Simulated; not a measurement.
**Scatterers in a linear Rh chain**

Wanted: T(E), conductance and thermopower of the chain with each of a few defects.

Method: DFT PBE, plane waves, PAW; relaxation of a chain's period, in the first sound run; inputs show where later runs differ.

Most raw output is cut from this account.

### Step 1. The structure

The cell holds 1 atom: 1 Rh. Its edges and angles: a = 7.500 Å, b = 7.500 Å, c = 2.641 Å, α = 90.0°, β = 90.0°, γ = 90.0°. Vacuum lies along a and b. The structure's axis is c.

### Step 2. The relaxed wire

Band widths follow the bond lengths, so the chain is relaxed first. The atoms and the third cell vector are free; the box across stays fixed as vacuum. Moments are seeded so that a magnetic state can form if it lies lower. A Fermi-Dirac smearing is set since the result may be a metal. The pressure printed is a third of the stress's trace over the whole box, vacuum included; only the stress along the axis is relaxed.

Contents of input.yaml:

```yaml
crystal:
  lattice:
    - [7.5, 0.0, 0.0]
    - [0.0, 7.5, 0.0]
    - [0.0, 0.0, 2.6412]
  atoms:
    - { symbol: Rh, position: [0.5, 0.5, 0.0], spin: 1.0 }
magnetization:
  spin_polarized: true
kpoints:
  mp_grid: { grid: [1, 1, 31] }
scf:
  occupations: { method: fermi_dirac, width: 0.05 }
hamiltonian:
  xc: pbe
relax:
  cell: { fix: [a, b, alpha, beta, gamma] }
  max_steps: 60
```

Started as:

```bash
$ dft run input.yaml --threads 4 --pin off --max-ram 8192MiB --backend cpu --events-out ev --progress --plain --runs-dir out
```

The job ended after 16 s (4 threads of Intel Xeon Platinum 8259CL at 2.50GHz (Skylake/Cascade Lake), shared host; peak memory 0.49 GiB).

Step by step:

```csv
step,energy less that of the first step (eV),largest force component (eV/Å),pressure (GPa),volume (Å³)
1,0.0000,0.0000,-1.44,148.57
2,-0.2038,0.0000,-2.04,141.32
3,-0.4462,0.0000,-1.57,134.08
4,-0.5673,0.0000,-0.26,126.84
5,-0.5681,0.0000,-0.04,125.98
6,-0.5683,0.0000,-0.10,126.23
7*,-0.5652,0.0000,-0.10,126.23
```

Relaxation steps marked * repeat the geometry before them on a plane-wave basis chosen anew for their cell, so energy and pressure can jump there.

```csv
cell as run,before,after,change
c (Å),2.641,2.244,-15.0 %
```

Final coordinates:

```xyz
1
Lattice="7.5000 0.0000 0.0000 0.0000 7.5000 0.0000 0.0000 0.0000 2.2441" Properties=species:S:1:pos:R:3
Rh    3.7500    3.7500    0.0000
```

This step gave:

| Item | Value |
| --- | --- |
| energy at zero smearing | -6399.6589 eV |
| total moment | 0.3615 μB |
| absolute moment | 0.3616 μB |
| cell length along the wire | 2.244 Å |

Site moment by atom:

```csv
atom,site moment (μB)
Rh1,0.268
```

The cell's length comes to 2.244 Å with an absolute moment of 0.36 μB a cell. That is -15 % against the start, more than a small adjustment.

The cell shrank by 15.0 % in its periodic edges.

### Step 3. The wire at its relaxed period

This step: DFT PBE, plane waves, PAW; channels and complex bands of a perfect chain.

At the relaxed period the Bloch states of the perfect chain are found at each energy: those that move forward count the open channels, and those that decay describe how a disturbance dies away inside the wire itself. An energy step of 0.035 eV is under the 0.039 eV that the program asks for its thermal average at 300 K.

input.yaml, the sections that differ from step 2:

```yaml
crystal:
  lattice:
    - [7.5, 0.0, 0.0]
    - [0.0, 7.5, 0.0]
    - [0.0, 0.0, 2.2441243486]
  atoms:
    - { symbol: Rh, position: [0.5, 0.5, 0.0], spin: 0.36 }
kpoints:
  mp_grid: { grid: [1, 1, 36] }
output:
  transmission:
    e_range: [-2, 2]
    de: 0.035
    kmesh: [1, 1]
    reduced_basis: true
    leads: [[0, 0]]
# magnetization, scf, hamiltonian: as in step 2
# relax: removed
```

Wall time 16 s (4 threads); peak memory 0.49 GiB.

Numbers from this step:

```
energy at zero smearing                                   : -6399.6651 eV
total moment                                              : 0.1961 μB
absolute moment                                           : 0.1971 μB
channels at the energy nearest the Fermi level, spin up   : 4
channels at the energy nearest the Fermi level, spin down : 6
conductance of the lead as this run defines it            : 4.736 G₀
band gap                                                  : 0 eV
```

Table of open channels of the lead by energy, zero at the Fermi level:

```csv
energy (eV),spin up,spin down
-2.000,3,3
-1.790,3,3
-1.615,3,3
-1.405,5,3
-1.195,5,5
-0.985,6,5
-0.810,6,6
-0.600,6,6
-0.390,6,6
-0.215,6,6
-0.005,4,6
0.205,4,4
0.415,4,4
0.590,4,4
0.800,4,4
1.010,4,4
1.185,3,4
1.395,1,3
1.605,1,1
1.815,1,1
```

Spin up; the slowest values at each energy, most degenerate partners merged, listed up to 1.5 1/Å. Table of Im kz of the slowest decaying states by energy, zero at the Fermi level:

```csv
energy (eV),decay 1 (Å⁻¹),decay 2 (Å⁻¹),decay 3 (Å⁻¹),decay 4 (Å⁻¹)
-2.000,0.544,0.577,0.581,1.34
-1.790,0.457,0.462,0.481,1.32
-1.615,0.317,0.322,0.421,1.30
-1.405,0.335,1.28,1.31,1.45
-1.195,0.218,1.26,1.29,1.43
-0.985,1.24,1.27,1.41,-
-0.810,1.22,1.25,1.39,-
-0.600,1.20,1.23,1.37,-
-0.390,1.18,1.20,1.35,-
-0.215,1.16,1.19,1.33,-
-0.005,0.282,0.283,1.14,1.16
0.205,0.421,0.422,1.11,1.14
0.415,0.514,0.515,1.09,1.11
0.590,0.574,0.575,1.07,1.09
0.800,0.634,0.635,1.04,1.06
1.010,0.684,0.685,1.02,1.04
1.185,0.127,0.721,0.721,0.999
1.395,0.0645,0.214,0.759,0.759
1.605,0.119,0.273,0.792,0.792
1.815,0.148,0.319,0.822,0.822
```

Spin down; the slowest values at each energy, most degenerate partners merged, listed up to 1.5 1/Å. Table of Im kz of the slowest decaying states by energy, zero at the Fermi level:

```csv
energy (eV),decay 1 (Å⁻¹),decay 2 (Å⁻¹),decay 3 (Å⁻¹),decay 4 (Å⁻¹)
-2.000,0.565,0.648,0.653,1.34
-1.790,0.505,0.550,0.556,1.32
-1.615,0.448,0.448,0.455,1.31
-1.405,0.265,0.275,0.369,1.29
-1.195,0.266,1.26,1.29,1.43
-0.985,0.0789,1.24,1.27,1.41
-0.810,1.23,1.25,1.39,-
-0.600,1.20,1.23,1.37,-
-0.390,1.18,1.21,1.35,-
-0.215,1.16,1.19,1.33,-
-0.005,1.14,1.16,1.31,1.49
0.205,0.300,0.301,1.12,1.14
0.415,0.430,0.431,1.09,1.11
0.590,0.506,0.507,1.07,1.09
0.800,0.578,0.578,1.05,1.07
1.010,0.636,0.637,1.02,1.04
1.185,0.678,0.678,1.00,1.02
1.395,0.167,0.720,0.721,0.977
1.605,0.0996,0.238,0.758,0.758
1.815,0.136,0.291,0.790,0.791
```

Site moment by atom:

```csv
atom,site moment (μB)
Rh1,0.149
```

By hand: the program gives 6.5240 × 10^14 S/m² over the cell's cross-section of 56.25 Å² = 5.625 × 10^-19 m², so one cell conducts 3.670 × 10^-4 S. Divided by G0 = 2e²/h = 7.748 × 10^-5 S this is 4.74 G0, a resistance of 2.72 kΩ.

At the computed energy nearest the Fermi level there are 4 spin-up and 6 spin-down channels, and the thermal average gives 4.74 G₀. The absolute moment is 0.20 μB here against 0.36 μB at the end of the relaxation, so the two runs did not end in the same magnetic state.

### Step 4. Relaxing the junction, 14 atoms, defect SS set into the chain

This step: DFT PBE, plane waves, PAW; relaxation of a junction in a chain, ends held.

System of this step: linear Rh chain, SS set into the chain. The cell holds 14 atoms: 12 Rh and 2 S. Its edges and angles: a = 7.500 Å, b = 7.500 Å, c = 30.981 Å, α = 90.0°, β = 90.0°, γ = 90.0°. Regions: held atoms, 7 atoms (7 Rh); free atoms, 7 atoms (5 Rh and 2 S). Vacuum lies along a and b. The structure's axis is c.

7 atoms at the defect are free to relax, while 7 stay where the perfect chain has them, so that the ends still repeat as a lead.

Contents of input.yaml:

```yaml
crystal:
  lattice:
    - [7.5, 0.0, 0.0]
    - [0.0, 7.5, 0.0]
    - [0.0, 0.0, 30.9812921833]
  atoms:
    - { symbol: Rh, position: [0.5, 0.5, 0.0], spin: 0.36 }
    - { symbol: Rh, position: [0.5, 0.5, 0.072434821], spin: 0.36 }
    - { symbol: Rh, position: [0.5, 0.5, 0.144869642], spin: 0.36 }
    - { symbol: Rh, position: [0.5, 0.5, 0.217304463], spin: 0.36 }
    - { symbol: Rh, position: [0.5, 0.5, 0.289739283], spin: 0.36 }
    - { symbol: Rh, position: [0.5, 0.5, 0.362174104], spin: 0.36 }
    - { symbol: Rh, position: [0.5, 0.5, 0.434608925], spin: 0.36 }
    - { symbol: Rh, position: [0.5, 0.5, 0.637825896], spin: 0.36 }
    - { symbol: Rh, position: [0.5, 0.5, 0.710260717], spin: 0.36 }
    - { symbol: Rh, position: [0.5, 0.5, 0.782695537], spin: 0.36 }
    - { symbol: Rh, position: [0.5, 0.5, 0.855130358], spin: 0.36 }
    - { symbol: Rh, position: [0.5, 0.5, 0.927565179], spin: 0.36 }
    - { symbol: S, position: [0.52, 0.5, 0.51034818] }
    - { symbol: S, position: [0.48, 0.5, 0.574903267] }
magnetization:
  spin_polarized: true
kpoints:
  mp_grid: { grid: [1, 1, 2] }
scf:
  occupations: { method: fermi_dirac, width: 0.05 }
hamiltonian:
  xc: pbe
relax:
  constraints: [{ sites: [0, 1, 2, 3, 9, 10, 11] }]
  f_tol: 0.03
  max_steps: 40
```

Elapsed: 4.4 min, on 4 threads; peak memory 3.7 GiB; 17 min of CPU time.

Step by step:

```csv
step,energy less that of the first step (eV),largest force component (eV/Å)
1,0.0000,3.5595
2,-0.3715,1.0367
3,-0.4833,0.6937
4,-0.5705,0.6792
5,-0.6745,0.2647
6,-0.7235,0.4110
7,-0.7481,0.3332
8,-0.7507,0.1750
9,-0.7296,0.1980
10,-0.7582,0.0388
11,-0.7593,0.0283
```

Relaxation step 9 was tried and not accepted.

Forces are held to the 2 operations that the run works with; a distortion that breaks them can't arise in this run.

The atoms that moved most (Å):

```csv
atom,dx,dy,dz,length
Rh5,0.603,0.000,0.022,0.604
Rh9,-0.459,0.000,-0.008,0.459
Rh8,0.350,0.000,0.004,0.350
Rh7,0.300,0.000,0.058,0.305
S14,-0.185,0.000,-0.102,0.211
S13,0.154,0.000,-0.086,0.176
Rh6,0.023,0.000,0.002,0.023
```

Final coordinates:

```cif
data_structure
_symmetry_space_group_name_H-M 'P 1'
_symmetry_Int_Tables_number 1
_cell_length_a 7.5000
_cell_length_b 7.5000
_cell_length_c 30.9813
_cell_angle_alpha 90.000
_cell_angle_beta 90.000
_cell_angle_gamma 90.000
_cell_volume 1742.70
loop_
_atom_site_label
_atom_site_type_symbol
_atom_site_fract_x
_atom_site_fract_y
_atom_site_fract_z
_atom_site_occupancy
Rh1 Rh 0.50000 0.50000 0.00000 1
Rh2 Rh 0.50000 0.50000 0.07243 1
Rh3 Rh 0.50000 0.50000 0.14487 1
Rh4 Rh 0.50000 0.50000 0.21730 1
Rh5 Rh 0.58047 0.50000 0.29046 1
Rh6 Rh 0.50311 0.50000 0.36224 1
Rh7 Rh 0.53997 0.50000 0.43647 1
Rh8 Rh 0.54663 0.50000 0.63794 1
Rh9 Rh 0.43884 0.50000 0.71001 1
Rh10 Rh 0.50000 0.50000 0.78270 1
Rh11 Rh 0.50000 0.50000 0.85513 1
Rh12 Rh 0.50000 0.50000 0.92757 1
S13 S 0.54057 0.50000 0.50758 1
S14 S 0.45532 0.50000 0.57162 1
```

This step gave:

```yaml
energy_at_zero_smearing: -78600.5813 eV
total_moment: 2.061 μB
absolute_moment: 2.196 μB
```

Site moment by atom:

```csv
atom,site moment (μB)
Rh1,0.207
Rh2,0.147
Rh3,0.103
Rh4,0.117
Rh5,0.086
Rh6,0.092
Rh7,0.029
Rh8,0.135
Rh9,0.190
Rh10,0.081
Rh11,0.106
Rh12,0.204
S13,-0.010
S14,0.001
```

The largest force component on a free atom ends at 0.028 eV/Å, under the limit of 0.03. The first S ends nearest to S at 2.08 Å and Rh at 2.20 Å. 2 atoms of the wire itself, hydrogen apart, moved by over 0.45 Å, up to 0.60 Å.

### Step 5. The open system, 14 atoms, defect SS set into the chain

This step: DFT PBE, plane waves, PAW; transmission of a junction in a chain.

The cell is now read as a scatterer between two semi-infinite leads, named by two sites one period apart. The scattering states in its self-consistent potential are matched to the leads' states at each energy. One point across is taken, as for a wire in vacuum.

Contents of input.yaml:

```yaml
crystal:
  lattice:
    - [7.5, 0.0, 0.0]
    - [0.0, 7.5, 0.0]
    - [0.0, 0.0, 30.9812921833]
  atoms:
    - { symbol: Rh, position: [0.5, 0.5, 0.0], spin: 0.36 }
    - { symbol: Rh, position: [0.5, 0.5, 0.072434821], spin: 0.36 }
    - { symbol: Rh, position: [0.5, 0.5, 0.144869642], spin: 0.36 }
    - { symbol: Rh, position: [0.5, 0.5, 0.217304463], spin: 0.36 }
    - { symbol: Rh, position: [0.5804656711, 0.5, 0.2904633582], spin: 0.12 }
    - { symbol: Rh, position: [0.5031092708, 0.5, 0.3622370488], spin: 0.13 }
    - { symbol: Rh, position: [0.539970449, 0.5, 0.4364735905] }
    - { symbol: Rh, position: [0.5466324471, 0.5, 0.6379440448], spin: 0.2 }
    - { symbol: Rh, position: [0.4388383412, 0.5, 0.7100070746], spin: 0.28 }
    - { symbol: Rh, position: [0.5, 0.5, 0.782695537], spin: 0.36 }
    - { symbol: Rh, position: [0.5, 0.5, 0.855130358], spin: 0.36 }
    - { symbol: Rh, position: [0.5, 0.5, 0.927565179], spin: 0.36 }
    - { symbol: S, position: [0.5405733796, 0.5, 0.5075847971] }
    - { symbol: S, position: [0.4553174008, 0.5, 0.5716178864] }
magnetization:
  spin_polarized: true
kpoints:
  mp_grid: { grid: [1, 1, 4] }
scf:
  occupations: { method: fermi_dirac, width: 0.05 }
hamiltonian:
  xc: pbe
output:
  transmission:
    e_range: [-2, 2]
    de: 0.035
    kmesh: [1, 1]
    reduced_basis: true
    leads: [[11, 0]]
  dos: { projected: true, e_range: [-4, 3] }
  write_potential: true
  write_density: true
  volumetric_format: npy
  elf: true
```

It took 2.4 min on 4 threads; peak memory 4.2 GiB.

Numbers from this step:

| Quantity | Value |
| --- | --- |
| energy at zero smearing | -78600.5663 eV |
| total moment | 1.624 μB |
| absolute moment | 1.705 μB |
| transmission at the energy nearest the Fermi level, spin up | 2.480 |
| transmission at the energy nearest the Fermi level, spin down | 2.256 |
| step of the lead's Hamiltonian | 35.9 meV |
| conductance of the junction | 2.355 G₀ |

Table of transmission by energy, zero at the Fermi level:

```csv
energy (eV),spin up,spin down
-2.000,2.50,2.37
-1.790,2.75,2.70
-1.615,2.81,2.80
-1.545,2.79,2.81
-1.405,2.71,2.77
-1.195,2.61,2.60
-0.985,2.57,2.57
-0.880,2.68,2.61
-0.810,2.57,2.57
-0.600,1.98,2.04
-0.390,1.46,1.43
-0.215,2.30,1.92
-0.005,2.48,2.26
0.100,2.34,2.55
0.205,2.10,2.39
0.415,1.63,1.88
0.590,1.59,1.74
0.800,1.39,1.49
1.010,0.588,0.624
1.185,0.499,0.516
1.395,0.555,0.550
1.605,0.619,0.621
1.815,0.698,0.698
```

Open channels of the lead against energy, zero at the Fermi level:

```csv
energy (eV),spin up,spin down
-2.00,3,3
-1.90,3,3
-1.79,3,3
-1.69,3,3
-1.58,3,3
-1.48,5,3
-1.37,5,3
-1.23,5,5
-1.12,5,5
-1.02,6,5
-0.92,6,6
-0.81,6,6
-0.70,6,6
-0.60,6,6
-0.49,6,6
-0.39,6,6
-0.28,6,6
-0.18,4,6
-0.07,4,6
-0.01,4,6
0.07,4,4
0.17,4,4
0.28,4,4
0.38,4,4
0.48,4,4
0.59,4,4
0.69,4,4
0.80,4,4
0.91,4,4
1.01,4,4
1.11,3,4
1.22,3,3
1.36,1,3
1.47,1,1
1.57,1,1
1.68,1,1
1.78,1,1
1.89,1,1
1.99,1,1
```

Projected DOS an atom over height of the atomic layer and energy from the Fermi level. Layers: Rh Rh Rh Rh Rh Rh Rh S S Rh Rh Rh Rh Rh (hydrogen named only where alone); broadened by a Gaussian of 0.15 eV, since few k-points sample the long cell.

Values in states/eV, 22 rows by 14 columns, each cell a mean:
```
0.86 0.87 0.91 0.42 0.52 0.24 0.45 0.21 0.20 0.28 0.33 0.72 0.58 1.07
2.20 2.12 1.80 1.17 0.78 0.52 0.58 0.39 0.35 0.50 0.61 1.15 1.64 2.25
1.58 1.58 1.56 1.53 1.36 1.25 1.49 1.01 0.83 1.01 1.18 1.41 1.77 1.62
0.77 1.02 1.67 1.84 1.97 1.70 1.83 1.03 0.86 1.47 1.62 1.95 1.74 0.95
0.94 1.10 1.43 1.53 1.90 1.93 1.73 0.72 0.71 1.68 1.80 1.76 1.23 0.94
2.32 2.13 1.67 2.15 2.15 2.79 2.03 0.43 0.65 2.38 2.72 1.81 1.85 1.98
3.45 3.57 3.95 3.29 2.42 3.92 3.98 0.39 0.59 3.25 3.74 2.76 3.54 4.00
3.50 3.42 4.08 3.93 3.06 4.09 6.25 0.48 0.60 4.25 4.57 3.48 3.68 3.92
3.41 3.81 2.77 4.11 4.73 3.14 5.23 0.62 0.51 5.12 4.45 3.86 3.36 3.23
3.98 3.74 3.74 4.38 4.96 4.67 3.70 0.66 0.47 4.57 3.92 4.54 3.73 3.83
4.13 3.80 4.26 3.99 3.97 4.20 2.04 0.71 0.47 2.71 2.96 4.24 4.30 3.57
3.11 3.05 2.87 2.12 2.24 1.67 1.03 0.71 0.53 1.76 1.86 2.53 2.95 3.00
1.35 1.40 1.05 1.08 1.44 0.96 1.01 0.69 0.65 1.53 1.46 1.21 1.09 1.48
0.70 0.78 0.68 0.88 1.32 0.88 0.98 0.72 0.62 1.48 1.35 0.80 0.71 0.77
0.66 0.76 0.67 0.84 1.34 0.73 1.12 0.73 0.58 1.44 1.26 0.78 0.67 0.76
0.67 0.93 0.59 1.04 1.23 0.79 1.12 0.82 0.54 1.36 1.50 0.73 0.83 0.81
0.79 0.88 0.48 1.22 0.84 1.02 1.04 0.76 0.47 1.18 1.66 0.60 0.95 0.65
1.16 0.56 0.88 1.26 0.74 1.54 1.41 0.55 0.65 0.88 1.29 1.12 0.62 0.85
1.17 0.73 1.16 1.28 1.67 2.28 1.14 0.63 0.76 0.79 1.45 1.34 0.67 1.19
0.62 1.13 1.51 1.12 1.29 1.60 0.85 0.88 0.86 0.62 0.97 1.37 1.39 0.92
1.13 1.71 1.95 1.14 0.70 0.98 1.03 2.12 2.07 0.70 0.70 1.70 1.97 1.26
3.26 2.55 1.95 1.18 0.77 0.92 0.79 1.68 1.83 0.62 0.64 1.51 2.07 2.81
```
Columns: height of the atomic layer (Å) from 0 to 28.7 (not evenly spaced); rows upwards: energy from the Fermi level (eV) from -3.98 to 1.47.

Site moment by atom:

```csv
atom,site moment (μB)
Rh1,0.197
Rh2,0.142
Rh3,0.094
Rh4,0.086
Rh5,0.030
Rh6,0.029
Rh7,0.016
Rh8,0.089
Rh9,0.148
Rh10,0.070
Rh11,0.102
Rh12,0.201
S13,-0.005
S14,-0.001
```

Spin density in the ca plane at fractional y = 0.500, with atoms of Rh and S within 0.2 Å of it.

Ten even steps from '0' (-3.03 × 1e-2 e/Å³) to '9' (9.71 × 1e-2 e/Å³), each cell a mean:
```
22222222222222222222222222222222222222222222
22222222222222222222222222222222222222222222
22222222222222222222222222222222222222222222
22222222222222222222222222222222222222222222
22222222222222222222222222222222222222222222
22222222222222222222222222222222222222222222
22222232222222222221222222222222222332222222
32222231122112222331222222222222223542222222
53322123222104322352222222222222224667422332
77522233222224322222532222222222223456322543
45422222222440122211322222222222222244224899
34322222222331122222222222222222222233225978
33222222222222222222222222222222222222223335
22222222222222222222222222222222222222222223
22222222222222222222222222222222222222222222
22222222222222222222222222222222222222222222
22222222222222222222222222222222222222222222
22222222222222222222222222222222222222222222
22222222222222222222222222222222222222222222
22222222222222222222222222222222222222222222
```
Columns run along c (16.0 Å, from fractional 0.21 to 0.73 of the cell), rows up along a (7.5 Å). Atoms in or near the plane, at fractional coordinates: Rh at (0.22, 0.50), Rh at (0.29, 0.58), Rh at (0.36, 0.50), Rh at (0.44, 0.54), Rh at (0.64, 0.55), Rh at (0.71, 0.44), S at (0.51, 0.54), S at (0.57, 0.46).

Valence density in the ca plane at fractional y = 0.500, with atoms of Rh and S within 0.2 Å of it. It is the smooth field of the valence electrons, not physical close to the nuclei.

Values in e/Å³, 11 rows by 16 columns, each cell a mean:
```
 0  0  0  0  0  0  0  0  0  0  0  0  0  0  0  0
 0  0  0  0  0  0  0  0  0  0  0  0  0  0  0  0
 0  0  0  0  0  0  0  0  0  0  0  0  0  0  0  0
 0  1  4  1  0  0  1  1  0  0  0  0  0  1  0  0
 4  2 10  2  5  2  5  6  1  1  1  1  3  9  1  1
 9  1  3  1  9  3  4  5  1  1  1  1  2  6  1  8
 2  0  0  0  2  1  0  0  0  0  1  1  0  0  1  8
 0  0  0  0  0  0  0  0  0  0  0  0  0  0  0  1
 0  0  0  0  0  0  0  0  0  0  0  0  0  0  0  0
 0  0  0  0  0  0  0  0  0  0  0  0  0  0  0  0
 0  0  0  0  0  0  0  0  0  0  0  0  0  0  0  0
```
Columns run along c (16.0 Å, from fractional 0.21 to 0.73 of the cell), rows up along a (7.5 Å). Atoms in or near the plane, at fractional coordinates: Rh at (0.22, 0.50), Rh at (0.29, 0.58), Rh at (0.36, 0.50), Rh at (0.44, 0.54), Rh at (0.64, 0.55), Rh at (0.71, 0.44), S at (0.51, 0.54), S at (0.57, 0.46).

ELF in the ca plane at fractional y = 0.500, with atoms of Rh and S within 0.2 Å of it. It is the smooth field of the valence electrons, not physical close to the nuclei.

Values, 11 rows by 16 columns, each cell a mean:
```
0.03 0.03 0.05 0.04 0.05 0.03 0.02 0.01 0.01 0.01 0.00 0.00 0.01 0.02 0.02 0.04
0.08 0.07 0.10 0.09 0.11 0.08 0.06 0.04 0.06 0.11 0.02 0.01 0.04 0.05 0.04 0.06
0.17 0.13 0.19 0.16 0.20 0.17 0.12 0.11 0.29 0.53 0.10 0.05 0.10 0.11 0.08 0.14
0.25 0.25 0.56 0.27 0.25 0.25 0.27 0.28 0.58 0.84 0.32 0.31 0.24 0.36 0.16 0.23
0.56 0.37 0.76 0.38 0.58 0.38 0.56 0.59 0.55 0.50 0.63 0.73 0.46 0.72 0.28 0.34
0.71 0.31 0.52 0.32 0.72 0.47 0.53 0.55 0.62 0.54 0.63 0.46 0.50 0.63 0.36 0.70
0.44 0.22 0.23 0.23 0.44 0.30 0.26 0.25 0.59 0.62 0.68 0.65 0.38 0.29 0.32 0.72
0.16 0.13 0.16 0.16 0.17 0.17 0.14 0.11 0.23 0.18 0.62 0.81 0.24 0.17 0.17 0.35
0.09 0.06 0.06 0.08 0.11 0.10 0.07 0.04 0.03 0.02 0.31 0.42 0.07 0.06 0.11 0.17
0.05 0.02 0.02 0.04 0.07 0.05 0.03 0.01 0.00 0.00 0.05 0.06 0.01 0.02 0.06 0.11
0.02 0.01 0.03 0.02 0.04 0.02 0.01 0.00 0.00 0.00 0.00 0.00 0.00 0.01 0.03 0.07
```
Columns run along c (16.0 Å, from fractional 0.21 to 0.73 of the cell), rows up along a (7.5 Å). Atoms in or near the plane, at fractional coordinates: Rh at (0.22, 0.50), Rh at (0.29, 0.58), Rh at (0.36, 0.50), Rh at (0.44, 0.54), Rh at (0.64, 0.55), Rh at (0.71, 0.44), S at (0.51, 0.54), S at (0.57, 0.46).

By hand: the program gives 3.2435 × 10^14 S/m² over the cell's cross-section of 56.25 Å² = 5.625 × 10^-19 m², so one cell conducts 1.824 × 10^-4 S. Divided by G0 = 2e²/h = 7.748 × 10^-5 S this is 2.35 G0, a resistance of 5.48 kΩ.

The conductance is 2.35 G₀, with 4 spin-up and 6 spin-down channels open in the lead. The lead's Hamiltonian steps by 35.9 meV, which the program calls too much for a lead. The largest term of the program's error estimate is 5 %.

(Continued in part 2 of 3.)

[Logs are printed without paths, hosts, clocks, repeated set-up lines and the standing remarks that a program may print on its own settings, such as how far it seeks lower states.]

[Hosts, paths, dates, database ids (printed as entryN), source tags and the programs' standing remarks are cut or masked in the printed files.]
